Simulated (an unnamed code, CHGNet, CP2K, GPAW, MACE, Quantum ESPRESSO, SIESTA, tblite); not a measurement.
**Random packing of P38S62 (at. %) (64 atoms) in tblite**

Aim: run random packing of P38S62 (at. %) (64 atoms) in tblite and see how near its forces come to a plane-wave reference.

Program: tblite 0.8.0. Level of theory: the method is named at each step. Results are calculated unless marked as measured.

## Step 1: Starting point

The cell holds 64 atoms: 24 P and 40 S. Its edges and angles: a = 11.721 Å, b = 11.721 Å, c = 11.721 Å, α = 90.0°, β = 90.0°, γ = 90.0°. 64 atoms (24 P, 40 S) packed at random in a cube at 2.09 g/cm³ and pushed apart as soft spheres; a start for melting by ab initio MD, not an equilibrated structure. Then every atom was moved at random, 0.02 Å r.m.s. a Cartesian component.

The yardstick, on the same geometry:

* method: Kohn-Sham DFT, PBE, PAW, plane waves (unnamed code); cutoff 420 eV, Γ point, fermi-dirac smearing of 0.05 eV; PAW set soft_2
* r.m.s. force component: 0.9487 eV/Å
* longest force: 3.179 eV/Å
* pressure: -8.756 GPa
* SCF cycles: 11
* time: 13 s on 4 threads of Arm Neoverse V2, shared host
* CPU time: 49 s

## Step 2: GFN1-xTB

Method: GFN1-xTB tight binding, diagonalisation.

Input file run.py:

```python
import numpy as np
from ase.io import read
from tblite.ase import TBLite

atoms = read("structure.xyz")
atoms.calc = TBLite(method="GFN1-xTB", electronic_temperature=580, accuracy=1.0, max_iterations=250, mixer_damping=0.4, verbosity=1)
energy = atoms.get_potential_energy()
forces = atoms.get_forces()
print(f"energy {energy:.6f} eV")
print("forces (eV/A)")
for i, (a, f) in enumerate(zip(atoms, forces)):
    print(f"{i:4d} {a.symbol:2s} {f[0]:10.5f} {f[1]:10.5f} {f[2]:10.5f}")
stress = -atoms.get_stress(voigt=False) * 160.21766
print("stress (GPa, compression positive)")
for row in stress:
    print(" ".join(f"{x:10.4f}" for x in row))
print("charges (e)")
print(np.array2string(atoms.get_charges(), precision=4, suppress_small=True, max_line_width=110, threshold=100000))
```

Input file structure.xyz:

```xyz
64
Lattice="11.72110 0.00000 0.00000 0.00000 11.72110 0.00000 0.00000 0.00000 11.72110" Properties=species:S:1:pos:R:3 pbc="T T T"
P 8.94226 8.89596 5.19749
P 3.87945 2.39427 3.82612
P 0.00609 1.68479 8.88506
P 0.91682 4.93599 11.35857
P 8.24017 6.43863 11.48433
P 5.43847 6.60085 2.47175
P 8.80946 8.02262 2.84342
P 7.36261 2.36438 11.58514
P 11.65113 2.45405 11.70586
P 9.90972 6.65254 8.97449
P 6.14537 0.21672 4.67695
P 10.95231 10.59001 4.85265
P 3.88801 5.43976 9.81759
P 7.44888 11.02276 11.38002
P 7.98183 3.85566 1.87256
P 9.60474 10.88140 2.88585
P 4.70684 9.99282 5.86723
P 1.87760 1.90984 7.16839
P 5.93779 8.81040 10.93532
P 3.97896 10.84987 8.97625
P 2.53774 8.75297 5.20827
P 2.52074 4.19826 6.16249
P 1.47475 5.93064 2.46167
P 2.07979 11.37392 4.28570
S 7.48451 2.17977 5.99288
S 5.96897 6.36608 10.54981
S 1.75840 4.95381 8.39055
S 7.64333 7.35487 6.78382
S 0.08052 3.34684 3.38365
S 4.49610 0.13749 2.03279
S 10.57818 11.30219 9.88980
S 1.71714 2.24400 1.82076
S 6.06262 8.87463 2.58427
S 4.82101 2.44666 6.26469
S 11.59393 10.87144 7.16183
S 11.44155 7.33577 5.27707
S 7.62680 4.67730 8.73351
S 2.87331 7.64251 8.51175
S 9.82732 4.46597 7.49353
S 6.07223 0.57023 7.07181
S 3.41717 4.66500 0.55652
S 8.80137 8.96817 7.96191
S 8.08369 11.00482 5.82890
S 11.22530 2.78646 6.33232
S 0.66658 8.33136 9.97044
S 3.50332 9.54344 3.19834
S 2.06033 10.85421 11.19764
S 10.14801 3.85601 10.03748
S 9.33468 0.77195 0.91612
S 6.52607 10.47116 8.94718
S 3.51422 5.12435 3.45995
S 4.45050 6.35354 7.30154
S 1.84490 11.29480 1.84853
S 7.72796 1.05033 9.18524
S 5.67993 3.75462 0.79258
S 2.20697 7.23122 11.72098
[... 4 atom lines left out ...]
S 5.53857 0.62579 10.53610
S 10.04838 1.09991 4.56056
S 5.52228 4.76521 5.81285
S 10.61264 7.71846 0.19633
```

Launch:

```console
OMP_NUM_THREADS=1 python run.py > output.txt
```

The program printed:

```text
------------------------------------------------------------
  cycle        total energy    energy error   density error
------------------------------------------------------------
      1     -195.0343507241  -1.9466777E+02   6.7512844E-01
      2     -39.26087372677   1.5577348E+02   1.9808825E+00
      3     -136.1664862721  -9.6905613E+01   8.3936485E-01
      4     -189.4386268512  -5.3272141E+01   5.6446272E-01
      5     -193.7796453701  -4.3410185E+00   5.5536202E-01
      6     -190.1403000539   3.6393453E+00   5.1296985E-01
      7     -204.4612063960  -1.4320906E+01   3.0511434E-01
      8     -206.4745435126  -2.0133371E+00   2.3380756E-01
      9     -206.4748357191  -2.9220642E-04   2.4537924E-01
     10     -208.4257913545  -1.9509556E+00   1.6439942E-01
     11     -207.7507089669   6.7508239E-01   1.8137022E-01
     12     -208.2457860290  -4.9507706E-01   1.6173205E-01
     13     -208.7391958282  -4.9340980E-01   1.4078809E-01
     14     -208.7280446750   1.1151153E-02   1.2923871E-01
     15     -208.9818688075  -2.5382413E-01   1.1080164E-01
     16     -209.2847181805  -3.0284937E-01   8.0964817E-02
     17     -209.3606193762  -7.5901196E-02   7.4336895E-02
     18     -209.5471983436  -1.8657897E-01   4.7032735E-02
     19     -209.6421438356  -9.4945492E-02   1.9780882E-02
     20     -209.6462106562  -4.0668207E-03   1.5931310E-02
     21     -209.6517589848  -5.5483286E-03   1.1585169E-02
     22     -209.6508555955   9.0338931E-04   1.1626735E-02
     23     -209.6560091386  -5.1535431E-03   6.9857454E-03
     24     -209.6574427460  -1.4336074E-03   4.3746320E-03
[...]
32     -209.6587011491  -4.7480715E-06   4.0240601E-04
     33     -209.6587042720  -3.1228481E-06   3.0649301E-04
     34     -209.6587061167  -1.8447283E-06   2.2901961E-04
     35     -209.6587086562  -2.5395139E-06   7.2486275E-05
     36     -209.6587087360  -7.9756347E-08   6.3412137E-05
     37     -209.6587088136  -7.7655727E-08   5.1626927E-05
     38     -209.6587089288  -1.1516408E-07   2.2453836E-05
     39     -209.6587089472  -1.8439465E-08   1.3287440E-05
------------------------------------------------------------
energy -5705.104063 eV
forces (eV/A)
   0 P     0.01751   -0.35655    0.83724
   1 P    -0.34138   -1.05339   -0.53683
   2 P    -1.04866   -1.36432    0.22992
   3 P     1.23773   -0.12383    1.52874
   4 P     1.10182    0.61876   -1.14458
   5 P     0.19971    1.70022    0.31235
   6 P    -0.83749    1.19744    1.59437
   7 P    -0.31197    0.30579    1.28821
   8 P     0.48752    1.68470   -1.38089
   9 P    -2.30126   -0.63371    0.31855
  10 P     0.46581   -1.15905    3.42319
  11 P     0.29408    1.82173    1.88898
  12 P    -1.13735   -0.13296   -1.27437
  13 P    -0.92109    1.82111   -2.75228
  14 P    -1.28061    0.65753   -2.14871
  15 P     1.06834    0.80335   -0.08505
  16 P    -1.07610    0.93691   -1.01439
  17 P    -2.84354    1.90580   -0.33472
  18 P     1.06740   -0.03890   -1.28064
  19 P     2.00456    0.04269    1.61027
  20 P     1.54165    1.85110   -1.32166
  21 P     0.03909   -0.02133    2.60830
  22 P     1.03837   -1.60040    0.01394
  23 P     0.57084   -2.64253   -0.81718
[...]
56 S    -0.14657    0.66169   -1.71842
  57 S    -0.60459    1.38702   -0.29082
  58 S     0.00884    2.51073    0.89180
  59 S    -2.66789    1.33544   -0.83244
  60 S     1.08353   -0.19148    0.53963
  61 S     1.31900   -2.13775   -0.60534
  62 S    -1.98034   -0.46194    1.47606
  63 S    -0.46609   -0.10789   -0.85926
stress (GPa, compression positive)
  -19.1384    -2.0136    -0.6720
   -2.0136   -21.2652    -0.3763
   -0.6720    -0.3763   -20.6823
charges (e)
[ 0.1584  0.1292  0.1693  0.1325  0.1285  0.1431  0.0996  0.1781  0.124   0.1989  0.1659  0.1613  0.2426
  0.1837  0.0964  0.1359  0.04    0.0746  0.1128  0.1238  0.1332  0.186   0.1735  0.1028 -0.0676 -0.0998
 -0.1467 -0.0877 -0.1245 -0.1789 -0.1283 -0.0785 -0.146  -0.0257 -0.1719 -0.1751 -0.1145 -0.1056  0.0267
  0.0354 -0.0121 -0.0561 -0.0936 -0.0638 -0.0062 -0.0457 -0.1417 -0.1346 -0.1506 -0.0353 -0.0733 -0.0876
  0.0791 -0.0506 -0.1099 -0.0845 -0.1555 -0.135  -0.1013  0.0042 -0.0323 -0.0902 -0.0806 -0.1484]
```

Banners, paths, timers and routine set-up lines are dropped from the logs unmarked, and long logs keep their key lines alone; longer cuts are marked.

Against the reference:

- r.m.s. force component: 1.439 eV/Å
- r.m.s. difference of force components: 603.9 meV/Å
- longest difference of force vectors: 1802 meV/Å
- force difference over r.m.s. force: 63.66 %
- slope of forces against the reference's: 1.448
- correlation of force components: 0.9544
- pressure: -20.36 GPa
- pressure difference: -11.61 GPa

Length of the force difference by element (eV/Å):

| element | atoms | mean | most |
| --- | --- | --- | --- |
| P | 24 | 0.91 | 1.5 |
| S | 40 | 1.0 | 1.8 |

Local excerpt of 10 atoms (numbers count through the whole input) about S33, which bears the longest force; x, y, z are measured from there.

| atom | x | y | z | distance (Å) | Mulliken charge (e) | Fx | Fy | Fz (eV/Å) |
| --- | --- | --- | --- | --- | --- | --- | --- | --- |
| S33 | 0.00 | 0.00 | 0.00 | 0.00 | -0.15 | -0.02 | -3.93 | 0.08 |
| P6 | -0.62 | -2.27 | -0.11 | 2.36 | 0.14 | 0.20 | 1.70 | 0.31 |
| S46 | -2.56 | 0.67 | 0.61 | 2.72 | -0.05 | -1.11 | 0.64 | 2.47 |
| P7 | 2.75 | -0.85 | 0.26 | 2.89 | 0.10 | -0.84 | 1.20 | 1.59 |
| P19 | -0.12 | -0.06 | -3.37 | 3.37 | 0.11 | 1.07 | -0.04 | -1.28 |
| S30 | -1.57 | 2.98 | -0.55 | 3.41 | -0.18 | -1.19 | 1.35 | 1.82 |
| P11 | 0.08 | 3.06 | 2.09 | 3.71 | 0.17 | 0.47 | -1.16 | 3.42 |
| P17 | -1.36 | 1.12 | 3.28 | 3.72 | 0.04 | -1.08 | 0.94 | -1.01 |
| P14 | 1.39 | 2.15 | -2.93 | 3.89 | 0.18 | -0.92 | 1.82 | -2.75 |
| P1 | 2.88 | 0.02 | 2.61 | 3.89 | 0.16 | 0.02 | -0.36 | 0.84 |

Atoms are counted from 1 here, from 0 in the log.

Forces lie 64 % from the reference's.

## Step 3: Dynamics at 600 K (GFN1-xTB)

Method: GFN1-xTB tight binding, diagonalisation.

Input file run.py:

```python
import numpy as np
from ase.io import read
from ase import units
from ase.md.langevin import Langevin
from ase.md.velocitydistribution import MaxwellBoltzmannDistribution
from tblite.ase import TBLite

atoms = read("structure.xyz")
atoms.calc = TBLite(method="GFN1-xTB", electronic_temperature=580, accuracy=1.0, max_iterations=250, mixer_damping=0.4, verbosity=0)
MaxwellBoltzmannDistribution(atoms, temperature_K=600, rng=np.random.default_rng(172))
dyn = Langevin(atoms, 2.0 * units.fs, temperature_K=600, friction=0.01 / units.fs, trajectory="path.traj", logfile="-", rng=np.random.default_rng(172 + 1000))
dyn.run(150)
print("finished")
```

structure.xyz is that of step 2.

Launch:

```console
OMP_NUM_THREADS=2 python run.py > output.txt
```

The program printed:

```text
  MaxwellBoltzmannDistribution(atoms, temperature_K=600, rng=np.random.default_rng(172))
  warnings.warn(msg, FutureWarning)
Time[ps]      Etot[eV]     Epot[eV]     Ekin[eV]    T[K]
0.0000       -5700.6020   -5705.1041       4.5021   544.2
0.0020       -5700.3907   -5705.1297       4.7389   572.8
0.0040       -5700.5466   -5705.5877       5.0411   609.4
0.0060       -5700.3216   -5706.5023       6.1808   747.1
0.0080       -5700.4547   -5707.8788       7.4241   897.4
0.0100       -5700.5051   -5709.7101       9.2050  1112.7
0.0120       -5700.4753   -5711.9767      11.5013  1390.3
0.0140       -5701.0855   -5714.6453      13.5598  1639.1
0.0160       -5701.5591   -5717.6296      16.0705  1942.6
0.0180       -5701.9289   -5720.8599      18.9309  2288.4
0.0200       -5702.7116   -5724.2013      21.4897  2597.7
0.0220       -5703.4172   -5727.4908      24.0736  2910.0
0.0240       -5704.2263   -5730.5898      26.3634  3186.8
0.0260       -5704.7600   -5733.4664      28.7063  3470.0
0.0280       -5705.5862   -5736.1478      30.5616  3694.3
0.0300       -5706.6539   -5738.6414      31.9875  3866.7
0.0320       -5707.2090   -5740.6956      33.4866  4047.9
0.0340       -5708.7488   -5742.0011      33.2524  4019.6
0.0360       -5709.9687   -5742.5027      32.5340  3932.7
0.0380       -5711.0888   -5742.5938      31.5050  3808.3
0.0400       -5712.4379   -5742.9758      30.5379  3691.4
0.0420       -5713.2733   -5744.3213      31.0480  3753.1
0.0440       -5714.5359   -5746.5854      32.0495  3874.2
0.0460       -5716.1502   -5748.8415      32.6913  3951.7
[...]
0.2860       -5770.6215   -5779.3390       8.7175  1053.8
0.2880       -5770.7367   -5779.3303       8.5936  1038.8
0.2900       -5770.8973   -5779.3819       8.4846  1025.6
0.2920       -5770.9059   -5779.4757       8.5698  1035.9
0.2940       -5770.9565   -5779.5675       8.6110  1040.9
0.2960       -5771.2671   -5779.6672       8.4001  1015.4
0.2980       -5771.2141   -5779.7514       8.5374  1032.0
0.3000       -5771.4059   -5779.8571       8.4512  1021.6
finished
```

The trajectory, sampled:

| time (fs) | T (K) | potential (meV/atom) |
| --- | --- | --- |
| 0.0 | 544 | 0.0 |
| 20.0 | 2598 | -298.4 |
| 40.0 | 3691 | -591.7 |
| 60.0 | 3660 | -755.1 |
| 80.0 | 2618 | -762.6 |
| 100.0 | 2813 | -894.9 |
| 120.0 | 2266 | -923.4 |
| 140.0 | 1616 | -918.5 |
| 160.0 | 1721 | -1009.9 |
| 180.0 | 1704 | -1069.1 |
| 200.0 | 1397 | -1096.9 |
| 220.0 | 1201 | -1106.4 |
| 240.0 | 1209 | -1123.7 |
| 260.0 | 1208 | -1146.2 |
| 280.0 | 1054 | -1159.5 |
| 300.0 | 1022 | -1168.0 |

Mean square displacement from the first frame to the last: P 1.5 Å², S 2.2 Å².

Mean square displacement against time lag:

| time lag (fs) | P (Å²) | S (Å²) |
| --- | --- | --- |
| 2.0 | 6.7e-4 | 6.0e-4 |
| 8.0 | 0.0105 | 0.00949 |
| 14.0 | 0.0308 | 0.0282 |
| 20.0 | 0.0588 | 0.0548 |
| 26.0 | 0.0915 | 0.0871 |
| 32.0 | 0.126 | 0.123 |
| 38.0 | 0.160 | 0.161 |
| 44.0 | 0.192 | 0.199 |
| 50.0 | 0.223 | 0.238 |
| 56.0 | 0.253 | 0.278 |
| 62.0 | 0.282 | 0.319 |
| 68.0 | 0.312 | 0.362 |
| 76.0 | 0.351 | 0.422 |
| 82.0 | 0.380 | 0.467 |
| 88.0 | 0.409 | 0.514 |
| 94.0 | 0.437 | 0.561 |
| 100.0 | 0.466 | 0.609 |
| 106.0 | 0.495 | 0.656 |
| 112.0 | 0.523 | 0.702 |
| 118.0 | 0.551 | 0.748 |
| 124.0 | 0.578 | 0.792 |
| 130.0 | 0.603 | 0.834 |
| 136.0 | 0.628 | 0.875 |
| 142.0 | 0.651 | 0.914 |
| 150.0 | 0.682 | 0.965 |

## Step 4: Local order late in the run (GFN1-xTB)

The g(r) is a mean over frames of the second half; bonds, counts and rings are those of the last frame.

Density 2.09 g/cm³, 25.16 Å³ an atom.

Mean of 14 frames. Pair distribution functions g(r), in bins of 0.1 Å:

| r (Å) | total | S-S | S-P | P-P |
| --- | --- | --- | --- | --- |
| 1.65 | 0.00 | 0.00 | 0.00 | 0.00 |
| 1.75 | 0.04 | 0.00 | 0.09 | 0.00 |
| 1.85 | 0.23 | 0.03 | 0.47 | 0.00 |
| 1.95 | 0.86 | 0.15 | 1.70 | 0.08 |
| 2.05 | 2.17 | 0.89 | 3.72 | 0.52 |
| 2.15 | 2.59 | 1.33 | 3.90 | 1.70 |
| 2.25 | 2.02 | 1.02 | 2.82 | 2.14 |
| 2.35 | 1.27 | 0.54 | 1.69 | 1.90 |
| 2.45 | 0.96 | 0.29 | 1.38 | 1.43 |
| 2.55 | 0.64 | 0.37 | 0.81 | 0.83 |
| 2.65 | 0.42 | 0.24 | 0.56 | 0.49 |
| 2.75 | 0.68 | 0.48 | 0.83 | 0.71 |
| 2.85 | 0.60 | 0.52 | 0.72 | 0.43 |
| 2.95 | 0.72 | 0.66 | 0.89 | 0.33 |
| 3.05 | 0.76 | 0.98 | 0.69 | 0.41 |
| 3.15 | 1.12 | 1.63 | 0.81 | 0.77 |
| 3.25 | 0.99 | 1.46 | 0.72 | 0.57 |
| 3.35 | 0.97 | 1.48 | 0.66 | 0.60 |
| 3.45 | 1.09 | 1.40 | 0.97 | 0.64 |
| 3.55 | 1.03 | 1.22 | 0.98 | 0.68 |
| 3.65 | 1.02 | 1.06 | 1.01 | 0.96 |
| 3.75 | 1.02 | 0.80 | 1.20 | 1.04 |
| 3.85 | 0.99 | 0.90 | 1.07 | 0.99 |
| 3.95 | 1.01 | 0.91 | 1.14 | 0.83 |
| 4.05 | 0.95 | 0.74 | 1.03 | 1.28 |
| 4.15 | 0.92 | 1.00 | 0.80 | 1.11 |
| 4.25 | 0.87 | 0.78 | 0.89 | 1.06 |
| 4.35 | 1.01 | 1.09 | 0.95 | 0.96 |
| 4.45 | 0.96 | 1.13 | 0.93 | 0.56 |
| 4.55 | 1.04 | 1.16 | 0.96 | 1.00 |
| 4.65 | 1.07 | 1.11 | 1.04 | 1.06 |
| 4.75 | 0.97 | 1.07 | 0.88 | 1.00 |
| 4.85 | 1.11 | 1.25 | 0.96 | 1.19 |
| 4.95 | 1.08 | 1.24 | 0.92 | 1.19 |
| 5.05 | 1.10 | 1.25 | 0.99 | 1.06 |
| 5.15 | 1.00 | 1.06 | 0.97 | 0.91 |
| 5.25 | 0.95 | 0.90 | 1.00 | 0.96 |
| 5.35 | 0.98 | 0.95 | 1.03 | 0.90 |
| 5.45 | 0.94 | 0.95 | 0.91 | 1.04 |
| 5.55 | 1.03 | 0.96 | 1.07 | 1.08 |
| 5.65 | 0.97 | 0.89 | 1.01 | 1.09 |
| 5.75 | 1.07 | 1.03 | 1.06 | 1.18 |
| 5.85 | 0.92 | 0.92 | 0.96 | 0.82 |

## Step 5: Summary of results

| Property | Result |
| --- | --- |
| force difference from the reference | tblite GFN1-xTB, 64 % |
| mean temperature, second half (GFN1-xTB) | 1317 K |

Tight binding differs by 64 % (tblite GFN1-xTB); it is another model, with fitted parameters of its own, and the xTB methods hold dispersion. tblite GFN1-xTB, at 64 %: too far off to be of use; its pressure misses by -11.6 GPa. The trajectory (GFN1-xTB): over the second half of 300 fs the temperature averages 1317 K, falling from about 1678 to 1064 K (means over the first and last quarter of that half). From first frame to last S has the largest mean square displacement, 2.2 Å² at the end; the farthest move is 2.87 Å. The run spans 0.30 ps, too short for its means to be equilibrium values. Periodic xTB results under one method name differ between programs and library versions. The reference's pressure of -8.8 GPa belongs to a cell and atoms that aren't relaxed at this level. The electronic-structure runs sample only Γ, in a cell whose shortest periodic width is 12 Å, which is coarse for a cell with partly filled levels.

[Also dropped from logs without a mark: logging warnings of Python, and SIESTA's first energy breakdown and zero terms.]

[Logs are printed without paths, hosts, clocks, repeated set-up lines and the standing remarks that a program may print on its own settings, such as how far it seeks lower states.]

[Hosts, paths, dates, database ids (printed as entryN), source tags and the programs' standing remarks are cut or masked in the printed files.]

[This study's Quantum ESPRESSO runs used version 7.5.]
